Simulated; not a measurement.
# Simulated STM of Au(331), part 2 of 3

What would an STM show on Au(331) at several biases?

Plane-wave DFT, PBE, built-in PAW (the session's first sound run).

So far, work function, upper face (eV): step 2 (relaxing the slab) 5.04.

## (3) Images and spectra

This step: plane-wave DFT, PBE, built-in PAW; Tersoff-Hamann images.

In the Tersoff-Hamann model the current follows the density of the states between the Fermi level and the bias, at the tip's place. That density is a faint tail, so the mesh is dense, empty bands are added and converged tightly, and narrow windows give the spectrum.

input.yaml

```yaml
crystal:
  lattice:
    - [2.88499567, -1.1e-09, 0.0]
    - [-1.4424978325, 6.2877022806, 0.0]
    - [0.0, 0.0, 25.4241457477]
  atoms:
    - { symbol: Au, position: [0.05263158, 0.10526316, 0.3343278506] }
    - { symbol: Au, position: [0.736842105, 0.47368421, 0.3711438838] }
    - { symbol: Au, position: [0.42105263, 0.84210526, 0.407959917] }
    - { symbol: Au, position: [0.1046207856, 0.2101330061, 0.4509814758] }
    - { symbol: Au, position: [0.7953894419, 0.5933978688, 0.4864355704] }
    - { symbol: Au, position: [0.4767624061, 0.9576175392, 0.5287918661] }
    - { symbol: Au, position: [0.1673880194, 0.3404003749, 0.5628198419] }
    - { symbol: Au, position: [0.8521687298, 0.7113589784, 0.6089623493] }
    - { symbol: Au, position: [0.530141009, 0.0679731848, 0.6454035935] }
    - { symbol: Au, position: [0.2105292458, 0.4294080527, 0.6757426075] }
kpoints:
  mp_grid: { grid: [22, 10, 1] }
hamiltonian:
  xc: pbe
scf:
  occupations: { method: fermi_dirac, width: 0.05 }
  convergence: { dr2_threshold: 1.0e-09 }
  n_extra_bands: 22
efield:
  axis: 3
  dipole_correction: true
  ramp_position: 0.97
  ramp_width: 0.06
output:
  band_densities:
    - { e_range: [-0.05, 0] }
    - { e_range: [-0.4, 0] }
    - { e_range: [-1.2, 0] }
    - { e_range: [0, 0.05] }
    - { e_range: [0, 0.4] }
    - { e_range: [0, 1.2] }
    - { e_range: [-2.0, -1.8] }
    - { e_range: [-1.8, -1.6] }
    - { e_range: [-1.6, -1.4] }
    - { e_range: [-1.4, -1.2] }
    - { e_range: [-1.2, -1.0] }
    - { e_range: [-1.0, -0.8] }
    - { e_range: [-0.8, -0.6] }
    - { e_range: [-0.6, -0.4] }
    - { e_range: [-0.4, -0.2] }
    - { e_range: [-0.2, 0.0] }
    - { e_range: [0.0, 0.2] }
    - { e_range: [0.2, 0.4] }
    - { e_range: [0.4, 0.6] }
    - { e_range: [0.6, 0.8] }
    - { e_range: [0.8, 1.0] }
    - { e_range: [1.0, 1.2] }
    - { e_range: [1.2, 1.4] }
    - { e_range: [1.4, 1.6] }
    - { e_range: [1.6, 1.8] }
    - { e_range: [1.8, 2.0] }
  band_residual_tolerance: 0.0001
  dos: { projected: true, e_range: [-5, 4] }
  write_potential: true
  write_density: true
  volumetric_format: npy
```

Command:

```
$ dft run input.yaml --threads 4 --pin off --max-ram 6144MiB --backend cpu --events-out ev --progress --plain --runs-dir out
```

Numbers of over 12 decimals in the logs are rounded to 6 here.

The program printed:

```text
[...]
Crystal: 10 atoms, lattice volume = 461.194 Å³
Basis set: ecut = 420 eV, 9005 PW (Γ)
Bands: 117, of which v1, the nominal top of the filled ones, is band 95 counted from 1 (94 counted from 0)
Symmetry: 1 space group operations
[...]
k-points: 112 of 220 (time reversal used)
[...]
SCF iter   1: F=—  HF=-131491.405805 eV  |F-HF|=—  |Δ(HF+E_count)|=         —  Δρ=2.56e-3  dr2=4.94e-1  ethr=1.77e-3  p=0.002 e·Å  D=6.25e-4 V/Å  ΔV_dip=-0.02 eV  dr2_dipole=9.82e-6  V_vac-E_F(+/−)=4.61/4.63 eV  ⟨swp⟩=6.9  Hψ=53720  notcnv=0  defer=828
[...]
SCF iter  10: F=-131491.386725 eV  HF=-131491.386725 eV  |F-HF|=3.20e-10  |Δ(HF+E_count)|=   1.72e-9  Δρ=1.80e-7  dr2=1.71e-10  ethr=1.00e-12  p=-0.000 e·Å  D=-1.93e-5 V/Å  ΔV_dip=0.00 eV  dr2_dipole=2.27e-14  V_vac-E_F(+/−)=5.05/5.05 eV  ⟨swp⟩=20.5  Hψ=61010  notcnv=0
SCF 1 converged in 10 iterations: F = -131491.386725 eV  dr2 = 1.71e-10
[...]
WARN: The output density's exchange-correlation potential varies sharply where the density is thin. Do not read a vacuum level from v_tot or v_xc, or from such a field of the output density. On a cell that repeats whose density bears no net charge and no dipole along the vacuum's axis use v_es (v_loc + v_h of the components); under efield.dipole_correction with no amplitude use v_es + v_field, which holds any externa [...]
SCF converged after 10 iterations
Free energy (F): -131491.386725 eV
[...]
Internal energy: -131491.362863 eV  (E = F + TS)
E sigma→0 (E₀):  -131491.374794 eV
Entropy (-TS):   -0.023863 eV (-2.386 meV/atom)
Fermi energy:    4.361883 eV
Dipole field:    D = -0.000019 V/Å  (p = -0.000049 e·Å, saw-weighted, corrected)
Work function:   Φ+ = 5.0540 eV   Φ− = 5.0535 eV
[...]
--- Band table (eV; the first three rows and the last of 112) ---
  k-point 0: bands = [... 91 lower, 2.6273, 2.7530, 2.7638, 2.8252, 2.9606, 3.4479, 4.0679, 4.5938, ... 18 higher]
  k-point 1: bands = [... 91 lower, 2.5927, 2.6764, 2.7535, 2.8322, 3.1745, 3.4978, 4.1996, 4.7277, ... 18 higher]
  k-point 2: bands = [... 91 lower, 2.5507, 2.5914, 2.7559, 2.8531, 3.2098, 3.7386, 4.2483, 5.0541, ... 18 higher]
  k-point 111: bands = [... 91 lower, 4.5557, 4.7694, 5.0699, 5.1035, 5.7229, 6.3732, 6.3935, 7.4941, ... 18 higher]
--- Band densities, each state counted as filled ---
  window                                       electrons  max residual (eV)  cut levels
  e_range: [-0.05, 0]                           0.109091             3.9e-6           0
  e_range: [-0.4, 0]                            1.163636             3.9e-6           0
  e_range: [-1.2, 0]                            3.636364             3.9e-6           0
  e_range: [0, 0.05]                            0.145455             3.8e-6           0
  e_range: [0, 0.4]                             1.263636             2.8e-5           0
  e_range: [0, 1.2]                             3.972727             3.5e-5           0
  e_range: [-2, -1.8]                           4.800000             2.1e-6           0
  e_range: [-1.8, -1.6]                         3.745455             2.3e-6           0
  e_range: [-1.6, -1.4]                         1.263636             2.2e-6           0
  e_range: [-1.4, -1.2]                         0.654545             2.1e-6           0
  e_range: [-1.2, -1]                           0.690909             2.6e-6           0
  e_range: [-1, -0.8]                           0.572727             2.2e-6           0
  e_range: [-0.8, -0.6]                         0.581818             2.3e-6           0
  e_range: [-0.6, -0.4]                         0.627273             2.2e-6           0
  e_range: [-0.4, -0.2]                         0.545455             2.4e-6           0
  e_range: [-0.2, 0]                            0.618182             3.9e-6           0
  e_range: [0, 0.2]                             0.618182             2.1e-5           0
  e_range: [0.2, 0.4]                           0.645455             2.8e-5           0
  e_range: [0.4, 0.6]                           0.545455             3.3e-5           0
  e_range: [0.6, 0.8]                           0.818182             3.1e-5           0
  e_range: [0.8, 1]                             0.727273             3.5e-5           0
  e_range: [1, 1.2]                             0.618182             3.2e-5           0
  e_range: [1.2, 1.4]                           0.736364             3.1e-5           0
  e_range: [1.4, 1.6]                           0.654545             2.3e-5           0
  e_range: [1.6, 1.8]                           0.618182             3.1e-5           0
  e_range: [1.8, 2]                             0.618182             3.1e-5           0
```

Wall time 5 min (4 threads of Arm Neoverse V1, shared host); peak memory 5.6 GiB.

This step gave:

- energy at zero smearing: -131491.3748 eV
- work function, upper face: 5.054 eV
- dipole along the normal: -4.90e-5 e·Å
- decay constant at -0.05 V: 1.240 Å⁻¹
- decay constant at -0.4 V: 1.250 Å⁻¹
- decay constant at -1.2 V: 1.265 Å⁻¹
- decay constant at +0.05 V: 1.235 Å⁻¹
- decay constant at +0.4 V: 1.217 Å⁻¹
- decay constant at +1.2 V: 1.106 Å⁻¹

Tip height over the top atom over a1 and a2. Constant current at the density 3.515e-06 e/Å^3, sample bias +0.05 V.

Ten even steps from '_' (2.54 Å) to '@' (3.25 Å):
```
..............::........................
______....................______________
____________......______________________
____________........____________________
____......................______________
....::::::::::::::::::::................
--------------------------::::::::::::::
======++++++++++++======================
**********************++++++++++++++++**
##########################******########
%%%%%%%%%%%%%%%%%%%%%%%%%%%%%%%%%%%%%%%%
@@@@@@@@@@@@@@@@@@@@%%%%%%%%%%%%%%%%@@@@
@@@@@@@@@@@@@@@@@@@@@@@@@@@@@@@@@@@@@@@@
@@@@@@@@@@@@@@@@@@@@@@@@@@@@@@@@@@@@@@@@
@@@@@@@@@@@@@@@@@@@@@@@@@@@@@@@@@@@@@@@@
@@@@@@@@@@@@@@@@@@@@@@@@@@@@@@@@@@@@@@@@
%%@@@@@@@@%%%%%%%%%%%%%%%%%%%%%%%%%%%%%%
%%%%%%%%%%%%%%%%######################%%
##############**************************
++++++++++++++++++++++++++++++++++++++++
========================================
----------------------------::::::::----
::::::::::::::::::::::::::::............
```
Columns: a1 from 0 to 0.95; rows upwards: a2 from 0 to 0.978.

Tip height over the top atom over a1 and a2. Constant current at the density 4.507e-05 e/Å^3, sample bias +0.4 V.

Ten even steps from '0' (2.41 Å) to '9' (3.29 Å):
```
22222222222222222222
11111111111111111111
00000000000000000000
00000000000000000000
00001111111110000000
11222222222222111111
33333444443333333333
55555555555555444444
66666676666666666666
77778888877777777777
88888888888888888888
99999999999988888899
99999999999999999999
99999999999999999999
99999999999999999999
99999999999888889999
88888888888888888888
88888877777777777778
77777776666666666677
66666555555555555566
44444444444444444444
33333333333333333333
22222222222222222222
```
Columns: a1 from 0 to 0.95; rows upwards: a2 from 0 to 0.978.

Tip height over the top atom over a1 and a2. Constant current at the density 1.238e-04 e/Å^3, sample bias -1.2 V.

Ten even steps from '_' (2.45 Å) to '@' (3.28 Å):
```
........................................
______________............______________
________________________________________
________________________________________
______......................____________
::::::::::::::::::::::::::::::::::....::
------==================----------------
++++++++++++++++++++++++++++++++++++++++
******##############********************
####%%%%%%%%%%%%%%%%%%##################
%%%%%%@@@@@@@@@@@@%%%%%%%%%%%%%%%%%%%%%%
@@@@@@@@@@@@@@@@@@@@@@@@@@@@%%%%%%@@@@@@
@@@@@@@@@@@@@@@@@@@@@@@@@@@@@@@@@@@@@@@@
@@@@@@@@@@@@@@@@@@@@@@@@@@@@@@@@@@@@@@@@
@@@@@@@@@@@@@@@@@@@@@@@@@@@@@@@@@@@@@@@@
@@@@@@@@@@@@@@@@%%%%%%%%%%%%%%%%%%%%%%@@
%%%%%%%%%%%%%%%%%%%%%%%%######%%%%%%%%%%
########################################
****************************************
++++++++++++++++++++++++++++++++++++++++
========================================
::::------------------------------------
........::::::::::::::::::::::::::......
```
Columns: a1 from 0 to 0.95; rows upwards: a2 from 0 to 0.978.

Tip height over the top atom over a1 and a2. Constant current at the density 2.850e-06 e/Å^3, sample bias -1.2 V.

Ten even steps from '_' (4.17 Å) to '@' (4.69 Å):
```
........................................
________________________________________
________________________________________
________________________________________
........................................
::::::::::::::::::::::::::::::::::::::::
----======================--------------
++++++++++++++++++++++++++++++++++++++++
****************************************
######%%%%%%%%%%%%%%####################
%%%%%%%%%%%%%%%%%%%%%%%%%%%%%%%%%%%%%%%%
@@@@@@@@@@@@@@@@@@@@@@@@@@@@@@@@@@@@@@@@
@@@@@@@@@@@@@@@@@@@@@@@@@@@@@@@@@@@@@@@@
@@@@@@@@@@@@@@@@@@@@@@@@@@@@@@@@@@@@@@@@
@@@@@@@@@@@@@@@@@@@@@@@@@@@@@@@@@@@@@@@@
@@@@@@@@@@@@@@@@@@@@@@@@@@@@@@@@@@@@@@@@
%%%%%%%%%%%%%%%%%%%%%%%%%%%%%%%%%%%%%%%%
########################################
****************************************
++++++++++++++++++++++++++++++++++++++++
========================================
::::::::::::::::::::::::::::::::::::::::
........................................
```
Columns: a1 from 0 to 0.95; rows upwards: a2 from 0 to 0.978.

Density over a1 and a2. Constant height 4.5 Å over the top atom, sample bias -0.4 V.

Ten even steps from '0' (0.46 × 1e-6 e/Å³) to '9' (1.64 × 1e-6 e/Å³):
```
00000000000000000000
00000000000000000000
00000000000000000000
00000000000000000000
00000000000000000000
11111111111111111111
22222222222222222222
33333333333333333333
44444444444444444444
66666666666666666666
77777777777777777777
88889988888888888888
99999999999999999999
99999999999999999999
99999999999999999999
88999888888888888888
77777777777777777777
66666666666666666666
55555555555555555555
34433333333333333333
22222222222222222222
11111111111111111111
00000000000000000000
```
Columns: a1 from 0 to 0.95; rows upwards: a2 from 0 to 0.978.

The local density of states 4 A over the top atom by energy, zero at the Fermi level; values in e/(Å³ eV):

| energy (eV) | mean over the cell | over Au (atom 10) |
| --- | --- | --- |
| -1.90 | 4.1e-6 | 8.5e-6 |
| -1.70 | 3.3e-6 | 7.1e-6 |
| -1.50 | 2.5e-6 | 5.1e-6 |
| -1.30 | 3.7e-6 | 7.3e-6 |
| -1.10 | 8.8e-6 | 1.7e-5 |
| -0.90 | 7.4e-6 | 1.4e-5 |
| -0.70 | 8.6e-6 | 1.5e-5 |
| -0.50 | 8.7e-6 | 1.4e-5 |
| -0.30 | 7.4e-6 | 1.4e-5 |
| -0.10 | 1.0e-5 | 1.7e-5 |
| -0.03 | 9.1e-6 | 1.6e-5 |
| 0.03 | 6.0e-6 | 9.7e-6 |
| 0.10 | 8.0e-6 | 1.4e-5 |
| 0.30 | 1.2e-5 | 2.2e-5 |
| 0.50 | 1.6e-5 | 2.9e-5 |
| 0.70 | 4.8e-5 | 8.5e-5 |
| 0.90 | 4.3e-5 | 8.1e-5 |
| 1.10 | 4.2e-5 | 7.7e-5 |
| 1.30 | 3.4e-5 | 6.3e-5 |
| 1.50 | 3.6e-5 | 6.1e-5 |
| 1.70 | 3.1e-5 | 6.2e-5 |
| 1.90 | 2.8e-5 | 4.7e-5 |

States from -1.2 to 0 eV. Planar mean of the window's density against height over the top atom:

| height over the top atom (Å) | planar mean of the window's density (e/Å³) |
| --- | --- |
| 1.50 | 0.00388 |
| 1.75 | 0.00229 |
| 2.00 | 0.00132 |
| 2.25 | 7.4e-4 |
| 2.50 | 4.1e-4 |
| 2.75 | 2.3e-4 |
| 3.00 | 1.2e-4 |
| 3.25 | 6.7e-5 |
| 3.50 | 3.6e-5 |
| 3.75 | 1.9e-5 |
| 4.00 | 1.0e-5 |
| 4.25 | 5.4e-6 |
| 4.50 | 2.9e-6 |
| 4.75 | 1.5e-6 |
| 5.00 | 7.9e-7 |
| 5.25 | 4.2e-7 |
| 5.50 | 2.2e-7 |
| 5.75 | 1.2e-7 |
| 6.00 | 6.1e-8 |
| 6.25 | 3.2e-8 |
| 6.50 | 1.7e-8 |
| 6.75 | 8.7e-9 |

Projected DOS per atom over height of the atomic layer and energy from the Fermi level. Layers: Au Au Au Au Au Au Au Au Au Au from below.

Ten even steps from '_' (0.11 states/eV) to '@' (3.94 states/eV), each cell a mean:
```
____________________
____________________
____________________
____________________
____________________
____________________
____________________
____________________
____________________
____________________
____________________
____________________
____________________
::::::........::::--
##**++++****++++**##
@@%%++++====++==%%%%
##**========++==****
##++++====++++++++##
****++========++++++
****++********++++**
==++++++++++++++++==
====**++++++++**====
```
Columns: height of the atomic layer (Å) from 8.5 to 17.2 (not evenly spaced); rows upwards: energy from the Fermi level (eV) from -4.97 to 3.92.

Band density in the cb plane at fractional x = 0.105, with atoms of Au within 0.2 Å of it.

Ten steps, logarithmic in the rise over the least value, from '0' (0.00 × 1e-3 Å⁻³) to '9' (3.96 × 1e-3 Å⁻³), each cell a mean:
```
12456676533444443333344434455555432100000000
12344555444443333334454444455554321100000000
01223444445433333444554456655544321100000000
00122334445544334444443467765443321100000000
00112344445544345654433456565443322100000000
00122445554443456654433356555444432110000000
00123456555443344344334444544556543210000000
00123456555433333343444444334677665321000000
01123455545433333333555554335787775421000000
01234455544434443335676776436798776431000000
12234555444345555445789887525799776431000000
12345655433467677545789887524577765421000000
23466666433588898755687776423456654321000000
23567788643688998754556665334455543211000000
24578798752578778753344443344555443210000000
24578798852456666543333333455555432110000000
23567777642345555433333333455555432100000000
```
Columns run along c (16.0 Å, from fractional 0.24 to 0.87 of the cell), rows up along b (6.5 Å). Atoms in or near the plane, at fractional coordinates: Au at (0.33, 0.11), Au at (0.45, 0.21), Au at (0.56, 0.34).

Band density in the cb plane at fractional x = 0.105, with atoms of Au within 0.2 Å of it.

Values in units of 1e-2 Å⁻³, 9 rows by 16 columns, each cell a mean:
```
0.1 0.5 0.7 0.4 0.5 0.3 0.3 0.3 0.3 0.3 0.5 0.3 0.1 0.0 0.0 0.0
0.0 0.1 0.3 0.4 0.8 0.3 0.3 0.4 0.4 0.8 0.4 0.2 0.0 0.0 0.0 0.0
0.0 0.1 0.3 0.4 0.4 0.4 0.5 0.3 0.4 1.3 0.5 0.2 0.1 0.0 0.0 0.0
0.0 0.1 0.4 0.5 0.3 0.3 0.4 0.3 0.3 0.5 0.4 0.7 0.3 0.0 0.0 0.0
0.0 0.1 0.5 0.7 0.3 0.3 0.3 0.4 0.7 0.3 0.8 1.6 0.6 0.1 0.0 0.0
0.0 0.2 0.4 0.4 0.4 0.6 0.3 1.2 2.3 0.5 0.9 1.9 0.6 0.1 0.0 0.0
0.1 0.6 0.7 0.2 1.0 2.4 0.7 1.0 1.7 0.5 0.3 0.7 0.3 0.0 0.0 0.0
0.2 1.2 2.5 0.5 0.9 2.3 0.8 0.3 0.5 0.3 0.4 0.4 0.1 0.0 0.0 0.0
0.2 1.0 1.9 0.4 0.4 0.6 0.3 0.3 0.3 0.3 0.6 0.4 0.1 0.0 0.0 0.0
```
Columns run along c (16.0 Å, from fractional 0.24 to 0.87 of the cell), rows up along b (6.5 Å). Atoms in or near the plane, at fractional coordinates: Au at (0.33, 0.11), Au at (0.45, 0.21), Au at (0.56, 0.34).

Band density in the cb plane at fractional x = 0.105, with atoms of Au within 0.2 Å of it.

Values in units of 1e-2 Å⁻³, 9 rows by 16 columns, each cell a mean:
```
0.2 1.5 2.0 0.9 1.4 0.8 0.8 1.3 0.9 1.0 1.2 0.7 0.2 0.0 0.0 0.0
0.1 0.4 0.7 1.3 2.4 1.0 0.9 1.2 1.3 2.8 1.1 0.5 0.1 0.0 0.0 0.0
0.0 0.2 0.7 1.1 1.4 1.2 1.7 0.8 1.3 4.1 1.3 0.7 0.2 0.0 0.0 0.0
0.0 0.3 1.1 1.5 0.8 1.2 1.9 0.8 0.9 1.6 1.2 2.1 0.8 0.1 0.0 0.0
0.1 0.4 1.3 1.8 0.7 0.8 1.0 1.2 2.2 0.8 2.8 5.4 1.9 0.2 0.0 0.0
0.1 0.6 1.0 1.0 0.9 1.8 1.0 4.3 8.7 1.9 3.3 6.7 2.3 0.2 0.0 0.0
0.3 1.9 2.4 0.6 3.2 8.7 2.7 3.8 6.0 1.5 0.9 2.2 1.1 0.1 0.0 0.0
0.6 4.3 8.4 1.9 3.5 8.1 2.4 1.0 1.3 0.7 1.0 1.0 0.4 0.1 0.0 0.0
0.5 3.4 6.3 1.7 1.0 1.7 0.9 0.9 0.7 0.8 1.5 1.0 0.2 0.0 0.0 0.0
```
Columns run along c (16.0 Å, from fractional 0.24 to 0.87 of the cell), rows up along b (6.5 Å). Atoms in or near the plane, at fractional coordinates: Au at (0.33, 0.11), Au at (0.45, 0.21), Au at (0.56, 0.34).

By hand: a state at energy E under a flat barrier decays with κ = 0.512 √(barrier in eV) Å⁻¹. For the window at +0.05 V the mean barrier is 5.05 − (+0.03) = 5.03 eV, so κ = 1.15 Å⁻¹ for states at the zone centre; the fit gives 1.23 Å⁻¹. It is larger, as for states with momentum along the surface, which decay faster.

Over the biases and setpoints the corrugation runs from 0.43 to 1.1 Å.

(Continued in part 3 of 3.)

[Logs are printed without paths, hosts, clocks, repeated set-up lines and the standing remarks that a program may print on its own settings, such as how far it seeks lower states.]

[Hosts, paths, dates, database ids (printed as entryN), source tags and the programs' standing remarks are cut or masked in the printed files.]
